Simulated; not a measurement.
# How many bands does the GW gap of WS2/WSe2 (heterobilayer) need?

Wanted: a G0W0 gap for WS2/WSe2 (heterobilayer) that is converged in bands and cutoff, or an estimate of the limit.

Calculated with an electronic-structure code; G0W0 on PBE, plane waves, PAW.

## (1) Starting point

The cell holds 6 atoms: 2 W, 2 S and 2 Se. Cell: a = 3.217 Å, b = 3.217 Å, c = 42.200 Å, α = 90.0°, β = 90.0°, γ = 120.0°. Regions: layer 1 (WS2), 3 atoms (1 W and 2 S); layer 2 (WSe2), 3 atoms (1 W and 2 Se). Vacuum lies along c.

The structure was relaxed with PBE-D3(BJ). The runs that relaxed it are not among those shown. Spin-orbit coupling is left out unless a step names it. The default PAW set here is soft_1. Its files were made with PBE. The Coulomb interaction is cut off across the vacuum.

## (2) 303 empty bands, screening to 50 eV

Now the one-shot GW correction: screening in the RPA, then the self-energy of the levels asked for.

input.yaml

```yaml
crystal:
  lattice:
    - [3.2170112276, 0.0, 0.0]
    - [-1.6085056138, 2.7860134473, 0.0]
    - [0.0, 0.0, 42.2]
  atoms:
    - { symbol: W, position: [0.3333333333, 0.6666666667, 0.4241978295] }
    - { symbol: S, position: [0.6666666667, 0.3333333333, 0.4610241516] }
    - { symbol: S, position: [0.6666666667, 0.3333333333, 0.3873417109] }
    - { symbol: W, position: [0.6666666667, 0.3333333333, 0.5721357674] }
    - { symbol: Se, position: [0.3333333333, 0.6666666667, 0.6126582891] }
    - { symbol: Se, position: [0.3333333333, 0.6666666667, 0.5316346086] }
  periodic: [true, true, false]
kpoints:
  mp_grid: { grid: [9, 9, 1] }
hamiltonian:
  xc: pbe
  pseudopotentials: { kind: paw, paw: { folder: "./paw" } }
scf:
  occupations: { method: fixed }
gw:
  n_empty_bands: 303
  ecut_chi: 50
  qp_bands: [v2, c2]
  qp_kpoints: band_edges
  screening: { model: contour_deformation }
```

Started as:

```console
dft run input.yaml --threads 3 --pin off --max-ram 92160MiB --backend cuda --events-out ev --progress --plain --runs-dir out --devices 1 --max-vram 13GiB
```

Numbers of over 12 decimals in the logs are rounded to 6 here.

Output:

```text
GPUs: using 1 of 1 available (devices: 1).
Engine: dft, x86_64-unknown-linux-gnu
Pseudopotentials: kind: paw
Pseudopotential: W, paw, valence charge 14, recommended cutoff 420 eV (normal), <dir>
Pseudopotential: S, paw, valence charge 6, recommended cutoff 420 eV (normal), <dir>
Pseudopotential: Se, paw, valence charge 16, recommended cutoff 420 eV (normal), <dir>
Functional definition: PBE
  parameter kappa = 0.804
  parameter beta = 0.066725
  exchange = pbe_x(kappa = kappa, mu = beta*pi^2/3)
  correlation = pbe_c(beta = beta)
device memory: the entry about to start is reckoned to put 4.4 GiB on a device that reports 60.5 GiB free (of which the cap on the GPU budget leaves the run 13.0 GiB)
GPU FFT provider: cuFFT
GPU libraries: cuBLAS 13.8.2, cuFFT 12.4.0, cuSOLVER 12.3.4
Crystal: 6 atoms, lattice volume = 378.223 Å³
Basis set: ecut = 420 eV, 7521 PW (Γ)
Bands: 44, of which v1, the nominal top of the filled ones, is band 36 counted from 1 (35 counted from 0)
Symmetry: 6 space group operations
Space group: P3m1 (ITA 156), of the structure as read, at distance tolerance 7.2e-5 Å
k-points: 12 of 81 (time reversal used)
Non-local potential: W, projectors of the file, l = 0: 3, l = 1: 2, l = 2: 2, l = 3: 1
Non-local potential: S, projectors of the file, l = 0: 2, l = 1: 2, l = 2: 1
Non-local potential: Se, projectors of the file, l = 0: 2, l = 1: 2, l = 2: 3, l = 3: 1
PAW form: soft (Blöchl's): semilocal exchange-correlation on the pseudo side does not see the compensation charge
PAW one-centre angular grid: W, 590 points (default); XC on 64 Gauss nodes
PAW one-centre angular grid: S, 110 points (default); XC on 64 Gauss nodes
PAW one-centre angular grid: Se, 590 points (default); XC on 64 Gauss nodes
Initial wavefunctions: pseudopotential atomic-orbital guess
GPU buffer pool allocated for 165888 grid points (all kernels)
GPU transforms: local potential and band sums: pruned to the plane-wave sphere, on 24×24×288
Functional: x = pbe(κ = 0.804, μ = 0.219515), c = pbe(β = 0.066725)
SCF iter   1: F=—  HF=-33518.866003 eV  |F-HF|=—  |Δ(HF+E_count)|=         —  Δρ=2.24e-2  dr2=2.66e0  ethr=3.10e-3  ⟨swp⟩=7.2  Hψ=2636  notcnv=0  defer=61
preconditioner: auto → Resta (q_TF=auto, 2.069 Å⁻¹)  ε∞=2.7  [insulator: Δε(μ)=1.177 eV  Ē_g=8.829 eV  n_scr=26 (ndim 8)  ℏωp=11.5 eV  f_vac=0.687  ε∞_Penn≈2.7  vacuum switching on, ρ_ref=5.7e-3 e/Å³]
SCF iter   2: F=—  HF=-33518.261175 eV  |F-HF|=—  |Δ(HF+E_count)|=   6.05e-1  Δρ=1.09e-2  dr2=6.31e-1  ethr=3.10e-3  ⟨swp⟩=3.1  Hψ=1039  notcnv=0  defer=51
SCF iter   3: F=—  HF=-33518.190124 eV  |F-HF|=—  |Δ(HF+E_count)|=   7.11e-2  Δρ=6.37e-3  dr2=3.26e-1  ethr=8.76e-4  ⟨swp⟩=3.8  Hψ=1045  notcnv=0  defer=70
SCF iter   4: F=—  HF=-33518.149375 eV  |F-HF|=—  |Δ(HF+E_count)|=   4.07e-2  Δρ=2.14e-3  dr2=3.41e-2  ethr=4.53e-4  ⟨swp⟩=3.3  Hψ=929  notcnv=0  defer=72
SCF iter   5: F=—  HF=-33518.149929 eV  |F-HF|=—  |Δ(HF+E_count)|=   5.54e-4  Δρ=1.18e-3  dr2=3.28e-2  ethr=4.74e-5  ⟨swp⟩=4.6  Hψ=976  notcnv=0  defer=72
SCF iter   6: F=—  HF=-33518.147919 eV  |F-HF|=—  |Δ(HF+E_count)|=   2.01e-3  Δρ=6.51e-4  dr2=5.67e-3  ethr=4.56e-5  ⟨swp⟩=2.4  Hψ=704  notcnv=0  defer=72
SCF iter   7: F=—  HF=-33518.147449 eV  |F-HF|=—  |Δ(HF+E_count)|=   4.70e-4  Δρ=2.19e-4  dr2=3.22e-4  ethr=7.87e-6  ⟨swp⟩=3.2  Hψ=793  notcnv=0  defer=72
SCF iter   8: F=—  HF=-33518.147568 eV  |F-HF|=—  |Δ(HF+E_count)|=   1.19e-4  Δρ=1.27e-4  dr2=3.05e-4  ethr=4.47e-7  ⟨swp⟩=3.2  Hψ=1052  notcnv=0  defer=71
SCF iter   9: F=—  HF=-33518.147560 eV  |F-HF|=—  |Δ(HF+E_count)|=   7.75e-6  Δρ=5.25e-5  dr2=1.84e-5  ethr=4.23e-7  ⟨swp⟩=2.8  Hψ=717  notcnv=0  defer=68
SCF iter  10: F=—  HF=-33518.147568 eV  |F-HF|=—  |Δ(HF+E_count)|=   7.21e-6  Δρ=1.78e-5  dr2=1.23e-6  ethr=2.56e-8  ⟨swp⟩=3.2  Hψ=924  notcnv=0  defer=68
SCF iter  11: F=—  HF=-33518.147569 eV  |F-HF|=—  |Δ(HF+E_count)|=   1.19e-6  Δρ=4.44e-6  dr2=1.29e-7  ethr=1.70e-9  ⟨swp⟩=3.2  Hψ=1120  notcnv=0  defer=66
SCF iter  12: F=-33518.147569 eV  HF=-33518.147569 eV  |F-HF|=6.71e-8  |Δ(HF+E_count)|=   6.84e-8  Δρ=2.65e-6  dr2=8.06e-8  ethr=1.39e-10  ⟨swp⟩=20.5  Hψ=3082  notcnv=0
SCF 1 converged in 12 iterations: F = -33518.147569 eV  dr2 = 8.06e-8
  greatest PAW one-centre occupation: 1.000 electrons in one spin orbital (limit 2), on the Se atom at site 5 (counted from 0), in its partial waves of l = 2
device memory: the entry about to start is reckoned to put 5.4 GiB (of the 5.5 GiB reckoned in all, the device holds 0.1 GiB already) on a device that reports 61.0 GiB free (of which the cap on the GPU budget leaves the run 12.9 GiB)
NSCF: frozen V_eff on 12 k-points
the band table was solved once the SCF had ended and its energy, with any forces and stress, was formed, with the checks that follow a solve (3333 applications of the Hamiltonian). They found nothing against the state; the energy, forces and stress were not computed again (output.eigenvalues in the input reference)
device memory: the entry about to start is reckoned to put 6.4 GiB on a device that reports 60.5 GiB free (of which the cap on the GPU budget leaves the run 13.0 GiB)
NSCF: frozen V_eff on 12 k-points
G₀W₀ screening: q 1/12
[... further progress lines ...]
device memory: the entry about to start is reckoned to put 1.4 GiB on a device that reports 49.9 GiB free (of which the cap on the GPU budget leaves the run 13.0 GiB)
NSCF: frozen V_eff on 1 k-points
SCF converged after 12 iterations
Free energy (F): -33518.147569 eV
Harris-Foulkes:  -33518.147569 eV  (|F-HF|=6.71e-8)
Internal energy: -33518.147569 eV  (E = F + TS)
E sigma→0 (E₀):  -33518.147569 eV
Fermi energy:    -5.038641 eV
--- Per-component energies (eV) ---
  E_band       = -2278.243402
  E_kinetic    = 1279.280142
  E_local      = -361739.610763  (includes V_loc(G=0)·N_el)
  E_nonlocal   = -690.163436
  E_hartree    = 180201.028740
  E_xc         = -884.957072
  E_vxc        = -811.127670  (∫ρ·V_xc dr)
  E_paw        = -22632.053220  (= ΣΔE_a)
  E_vpaw       = -718.671836  (= ΣTr[D̂ρ^β])
  E_aug_tail   = -0.000422  (compensation charges beyond the density's cutoff)
  E_ewald      = 170948.328462
  E_smearing   = -0.000000  (= −TS)
  E_closure    = -0.000000  (closes the sum)
  Σ components = -33518.147569   (vs F -33518.147569, Δ=0.00e0)
--- Band table (eV; the first three rows and the last of 12) ---
  k-point 0: bands = [... 32 lower, -5.9985, -5.9985, -5.8488, -5.1045, -2.9243, -2.9243, -2.7337, -2.7337, ... 4 higher]
  k-point 1: bands = [... 32 lower, -6.3260, -6.1221, -5.8705, -5.3735, -3.0606, -2.9983, -2.9048, -2.5715, ... 4 higher]
  k-point 2: bands = [... 32 lower, -6.6338, -6.4864, -6.3224, -5.9873, -3.4384, -3.1894, -3.0297, -2.6922, ... 4 higher]
  k-point 11: bands = [... 32 lower, -7.9149, -7.5712, -5.7533, -5.0386, -4.0602, -3.0597, -2.7232, -2.0398, ... 4 higher]
--- G₀W₀: contour deformation, 7 samples at zero and on the imaginary axis and 2 off it, 81 q-points, 303 empty bands' worth ---
  eigenvalues of the whole cell's RPA ε∞ on this k-mesh (on a slab, of 1 + 4πα/V) = 1.2502, 5.1015, 5.1015; static W/v taken at q = 0 is 0.368586
  bands read: the sum over 339 bands ends inside a degenerate multiplet in 1 slot, whose members it reads at an even weight; the widest, k=0: bands 339 to 340 (counted from 1) at 1/2 each
  gw.qp_kpoints: band_edges: 9 of 12 stored k-points solved, in 1 pass; an edge of the gap read off the rows below is read off those points alone
    valence top: of the k-points left out ik 7 came nearest to being solved in a further pass, in band 36 (counted from 1, as in the quasiparticle table): it holds the edge there only if its correction is more favourable than any solved in that band by at least 0.570 eV; those differ by 0.189 eV
    conduction bottom: of the k-points left out ik 5 came nearest to being solved in a further pass, in band 37 (counted from 1, as in the quasiparticle table): it holds the edge there only if its correction is more favourable than any solved in that band by at least 0.471 eV; those differ by 0.206 eV
    ik  band        ε_KS         Σx   Σc(E_QP)       V_xc       Z   E_QP_lin       E_QP  E_QP is
     0    35     -5.8488   -18.1587     1.2118   -16.9262  0.7432    -5.8695    -5.8695  root
     0    36     -5.1045   -19.0705     0.9196   -18.2587  0.7512    -4.9969    -4.9967  root
     0    37     -2.9243   -13.6405    -3.7781   -18.2415  0.7471    -2.0827    -2.1013  root
     0    38     -2.9243   -13.6405    -3.7781   -18.2415  0.7471    -2.0827    -2.1013  root
     1    35     -5.8705   -18.4423     1.2540   -17.1838  0.7435    -5.8750    -5.8750  root
     1    36     -5.3735   -19.0720     1.0776   -18.0828  0.7499    -5.2853    -5.2852  root
     1    37     -3.0606   -13.3798    -3.6538   -17.7879  0.7439    -2.2904    -2.3063  root
     1    38     -2.9983   -13.7672    -3.7336   -18.2757  0.7477    -2.2068    -2.2233  root
     3    35     -6.3846   -18.5141     1.6232   -16.8639  0.7350    -6.4116    -6.4116  root
     3    36     -5.9788   -18.9925     1.8957   -17.0490  0.7522    -6.0267    -6.0266  root
     3    37     -3.2450   -15.2836    -3.8495   -19.9196  0.7371    -2.4405    -2.4585  root
     3    38     -3.2031   -13.8554    -3.7224   -18.2508  0.7449    -2.5180    -2.5301  root
     4    35     -6.2027   -17.9549     1.6720   -16.1770  0.7467    -6.3089    -6.3086  root
     4    36     -5.7386   -18.3995     1.8945   -16.4236  0.7588    -5.8201    -5.8199  root
     4    37     -3.0623   -16.3336    -4.1738   -21.3265  0.7308    -2.2216    -2.2433  root
     4    38     -2.6787   -15.2568    -4.2455   -20.2505  0.7254    -1.9092    -1.9305  root
     6    35     -6.5148   -18.6825     2.0598   -16.5080  0.7477    -6.6297    -6.6295  root
     6    36     -5.8441   -19.3301     1.5038   -17.8611  0.7440    -5.8093    -5.8092  root
     6    37     -3.7099   -13.3945    -3.3524   -17.3820  0.7540    -3.0661    -3.0748  root
     6    38     -3.2760   -13.8338    -3.5273   -18.0400  0.7493    -2.5858    -2.5971  root
     8    35     -6.3262   -18.4493     1.4060   -17.0263  0.7455    -6.3431    -6.3431  root
     8    36     -5.5007   -18.1016     1.3588   -16.7059  0.7535    -5.5376    -5.5376  root
     8    37     -3.1249   -16.3280    -3.9764   -21.1016  0.7317    -2.3081    -2.3278  root
     8    38     -2.5092   -15.4911    -4.3008   -20.5363  0.7247    -1.7440    -1.7649  root
[...]
10    35     -6.1273   -18.7378     1.0190   -17.7771  0.7452    -6.0690    -6.0690  root
    10    36     -5.3574   -18.3082     0.9942   -17.3460  0.7490    -5.3254    -5.3254  root
    10    37     -3.5177   -15.8330    -3.5125   -20.0961  0.7412    -2.7524    -2.7670  root
    10    38     -2.8127   -15.0373    -3.6349   -19.3552  0.7440    -2.1174    -2.1296  root
    11    35     -5.7533   -18.7376     0.6754   -18.1540  0.7482    -5.6617    -5.6615  root
    11    36     -5.0386   -18.3547     0.7294   -17.6838  0.7504    -4.9803    -4.9802  root
    11    37     -4.0602   -15.7759    -3.1884   -19.7055  0.7489    -3.3071    -3.3190  root
    11    38     -3.0597   -15.7499    -3.4940   -19.9659  0.7463    -2.3256    -2.3376  root
```

Elapsed: 68 s, on 1 × NVIDIA H100 80GB HBM3 (shared by 6 runs) with 3 threads of AMD EPYC 7R13 (Zen 3), shared host; peak memory 2 GiB.

Numbers from this step:

```
bands summed                                 : 339
plane waves in the screening matrix          : 283
q-points in the mesh                         : 81
G0W0 gap on the mesh                         : 1.661 eV
k of the valence top                         : 0.3333, 0.3333, 0
k of the conduction bottom                   : 0.3333, 0.3333, 0
starting gap on the mesh                     : 0.9785 eV
Z at the valence top                         : 0.7504
Z at the conduction bottom                   : 0.7489
least direct G0W0 gap on the computed points : 1.661 eV
```

The gap on the mesh goes from 0.98 eV to 1.66 eV, a correction of +0.68 eV. Between the two edge states, bare exchange in place of the xc potential would open the gap by 4.60 eV, and correlation takes back 3.92 eV.

## (3) 733 empty bands, screening to 90 eV

Bands and screening cutoff are moved together, since each hides the error of the other.

input.yaml, as its differences from that of step 2:

```diff
@@ -20,5 +20,6 @@
   occupations: { method: fixed }
+  convergence: { dr2_threshold: 1.0e-10 }
 gw:
-  n_empty_bands: 303
-  ecut_chi: 50
+  n_empty_bands: 733
+  ecut_chi: 90.0
   qp_bands: [v2, c2]
```

Output:

```text
GPUs: using 1 of 1 available (devices: 1).
[...]
GPU FFT provider: cuFFT
GPU libraries: cuBLAS 13.8.2, cuFFT 12.4.0, cuSOLVER 12.3.4
Crystal: 6 atoms, lattice volume = 378.223 Å³
Basis set: ecut = 420 eV, 7521 PW (Γ)
Bands: 44, of which v1, the nominal top of the filled ones, is band 36 counted from 1 (35 counted from 0)
[... 1 set-up line as in the run before ...]
[...]
k-points: 12 of 81 (time reversal used)
[...]
GPU buffer pool allocated for 165888 grid points (all kernels)
[...]
SCF iter   1: F=—  HF=-33518.866003 eV  |F-HF|=—  |Δ(HF+E_count)|=         —  Δρ=2.24e-2  dr2=2.66e0  ethr=3.10e-3  ⟨swp⟩=7.2  Hψ=2636  notcnv=0  defer=61
[...]
SCF iter  17: F=-33518.147569 eV  HF=-33518.147569 eV  |F-HF|=1.46e-11  |Δ(HF+E_count)|=  5.82e-11  Δρ=6.77e-8  dr2=6.30e-11  ethr=1.00e-12  ⟨swp⟩=19.8  Hψ=2750  notcnv=0
SCF 1 converged in 17 iterations: F = -33518.147569 eV  dr2 = 6.30e-11
[...]
NSCF: frozen V_eff on 12 k-points
[...]
G₀W₀ screening: q 1/12
[... further progress lines ...]
[...]
SCF converged after 17 iterations
Free energy (F): -33518.147569 eV
[...]
Internal energy: -33518.147569 eV  (E = F + TS)
E sigma→0 (E₀):  -33518.147569 eV
Fermi energy:    -5.038652 eV
[...]
--- Band table (eV; the first three rows and the last of 12) ---
  k-point 0: bands = [... 32 lower, -5.9985, -5.9985, -5.8487, -5.1044, -2.9241, -2.9241, -2.7335, -2.7335, ... 4 higher]
  k-point 1: bands = [... 32 lower, -6.3260, -6.1221, -5.8704, -5.3734, -3.0604, -2.9981, -2.9046, -2.5713, ... 4 higher]
  k-point 2: bands = [... 32 lower, -6.6338, -6.4864, -6.3222, -5.9873, -3.4382, -3.1891, -3.0296, -2.6920, ... 4 higher]
  k-point 11: bands = [... 32 lower, -7.9147, -7.5712, -5.7531, -5.0387, -4.0599, -3.0597, -2.7230, -2.0396, ... 4 higher]
[...]
0    35     -5.8487   -18.1587     0.9548   -16.9261  0.7379    -6.1280    -6.1264  root
     0    36     -5.1044   -19.0705     0.6094   -18.2587  0.7450    -5.3074    -5.3068  root
     0    37     -2.9241   -13.6404    -4.0646   -18.2416  0.7416    -2.3802    -2.3877  root
     0    38     -2.9241   -13.6404    -4.0646   -18.2416  0.7416    -2.3802    -2.3877  root
     1    35     -5.8704   -18.4423     0.9876   -17.1839  0.7381    -6.1428    -6.1412  root
     1    36     -5.3734   -19.0721     0.7734   -18.0829  0.7440    -5.5901    -5.5893  root
     1    37     -3.0604   -13.3797    -3.9293   -17.7878  0.7380    -2.5758    -2.5816  root
     1    38     -2.9981   -13.7672    -4.0175   -18.2758  0.7418    -2.5010    -2.5070  root
[...]
11    35     -5.7531   -18.7374     0.3966   -18.1539  0.7429    -5.9406    -5.9400  root
    11    36     -5.0387   -18.3548     0.4523   -17.6839  0.7455    -5.2581    -5.2574  root
    11    37     -4.0599   -15.7758    -3.4820   -19.7055  0.7423    -3.6083    -3.6122  root
    11    38     -3.0597   -15.7499    -3.7944   -19.9659  0.7396    -2.6344    -2.6381  root
```

Wall time 2.3 min (1 × NVIDIA H100 80GB HBM3 (shared by 6 runs) with 3 threads); peak memory 3.8 GiB.

This step gave:

| Property | Result |
| --- | --- |
| bands summed | 769 |
| plane waves in the screening matrix | 791 |
| q-points in the mesh | 81 |
| G0W0 gap on the mesh | 1.645 eV |
| k of the valence top | 0.3333, 0.3333, 0 |
| k of the conduction bottom | 0.3333, 0.3333, 0 |
| starting gap on the mesh | 0.9788 eV |
| Z at the valence top | 0.7455 |
| Z at the conduction bottom | 0.7423 |
| least direct G0W0 gap on the computed points | 1.645 eV |

Against the run with 9×9×1 mesh, 303 empty bands, screening to 50 eV, the gap moves by −0.016 eV.

## (4) Convergence and cost

Times are wall times on 1 × NVIDIA H100 80GB HBM3 (shared by 6 runs) with 3 threads of AMD EPYC 7R13 (Zen 3), shared host. The host was busy with other work, so they are no guide to cost.

| mesh | files | frequency | bands summed | cutoff (eV) | start (eV) | G0W0 (eV) | time | host memory (GiB) |
| --- | --- | --- | --- | --- | --- | --- | --- | --- |
| 9×9×1 | default PAW | contour deformation | 339 | 50 | 0.978 | 1.661 | 68 s | 2.0 |
| 9×9×1 | default PAW | contour deformation | 769 | 90 | 0.979 | 1.645 | 2.3 min | 3.8 |

How the two edges are built up, in eV (the quasiparticle level is the starting level plus Σx plus Σc less Vxc):

| run | edge | start | Σx | Σc | Vxc | Z | QP |
| --- | --- | --- | --- | --- | --- | --- | --- |
| 339 bands | valence top | -5.04 | -18.35 | 0.73 | -17.68 | 0.75 | -4.98 |
| 339 bands | conduction bottom | -4.06 | -15.78 | -3.19 | -19.71 | 0.75 | -3.32 |
| 769 bands | valence top | -5.04 | -18.35 | 0.45 | -17.68 | 0.75 | -5.26 |
| 769 bands | conduction bottom | -4.06 | -15.78 | -3.48 | -19.71 | 0.74 | -3.61 |

## (5) Summary of results

| Property | Result |
| --- | --- |
| 339 bands, 50 eV | 1.661 eV |
| 769 bands, 90 eV | 1.645 eV |
| estimated limit in bands and cutoff | 1.63 eV |
| mesh and start | 9×9×1, PBE |

In words: A line in one over the bands through the two rungs gives 1.63 eV, −0.01 eV from the top rung; with two points alone it is an unchecked estimate. The rungs stand 0.03 eV (339 bands) and 0.01 eV (769 bands) from it. From 339 to 769 bands the gap moves by −0.02 eV while the time grows 2.1-fold. Σc changes by −0.28 eV at the valence top and −0.29 eV at the conduction bottom, so the levels themselves move more than the gap between them. The mesh in the plane is coarse for a sheet; gap and any exciton binding can still move on denser ones. The many-body steps are scalar-relativistic: spin-orbit coupling is not in them.

[Paths, hosts, dates, memory and timing lines, banners, echoed tables and standing remarks are left out of the program output.]

[Logs are printed without paths, hosts, clocks, repeated set-up lines and the standing remarks that a program may print on its own settings, such as how far it seeks lower states.]

[Runs of the session that timed out or met a known fault of the program may be left out.]

[Cells called generated may have been cut or substituted from an entry of the Crystallography Open Database or the Materials Project.]

[Hosts, paths, dates, database ids (printed as entryN), source tags and the programs' standing remarks are cut or masked in the printed files.]
